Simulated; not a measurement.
Computed results, one entry a study.

```cif
data_cs2nicl4
_symmetry_space_group_name_H-M 'I4/mmm'
_symmetry_Int_Tables_number 139
_cell_length_a 5.0926
_cell_length_b 5.0926
_cell_length_c 16.8404
_cell_angle_alpha 90.000
_cell_angle_beta 90.000
_cell_angle_gamma 90.000
_cell_volume 436.75
loop_
_atom_site_label
_atom_site_type_symbol
_atom_site_symmetry_multiplicity
_atom_site_Wyckoff_symbol
_atom_site_fract_x
_atom_site_fract_y
_atom_site_fract_z
_atom_site_occupancy
Cs1 Cs 4 e 0.00000 0.00000 0.35740 1
Ni1 Ni 2 a 0.00000 0.00000 0.00000 1
Cl1 Cl 4 c 0.50000 0.00000 0.00000 1
Cl2 Cl 4 e 0.00000 0.00000 0.14114 1
_calc_subject 'A hypothetical structure for Cs2NiCl4'
_calc_method 'DFT, PBE, plane-wave PAW, files of the set soft_1, scalar-relativistic, ferromagnetic start, cell and ions relaxed at zero pressure; PAW set soft_1'
_calc_program 'unnamed code'
_calc_settings 'cutoff 420 eV, 8×8×8 k-mesh, Fermi-Dirac occupations, smearing width 0.05 eV, collinear spin, PAW set soft 1, starting moments 0 0 1 0 0 0 0 μB'
_calc_cost '1 run, 2.3 min in all on 4 threads of Arm Neoverse V1, shared host (the runs of this entry)'
_calc_notes 'The run is spin-polarised, with a total moment of 1.97 μB a cell (absolute 2.00). Spin-orbit coupling is left out, which can matter for elements this heavy.'
_calc_space_group_relaxed 'I4/mmm'
_calc_conventional_cell 'a = 5.093, b = 5.093, c = 16.840 Å; α = 90.0°, β = 90.0°, γ = 90.0°'
_calc_volume_per_atom '31.20 Å³ (guess 29.98)'
_calc_total_moment '1.97 μB in the cell of 7 atoms'
```

[Logs are printed without paths, hosts, clocks, repeated set-up lines and the standing remarks that a program may print on its own settings, such as how far it seeks lower states.]

[Hosts, paths, dates, database ids (printed as entryN), source tags and the programs' standing remarks are cut or masked in the printed files.]
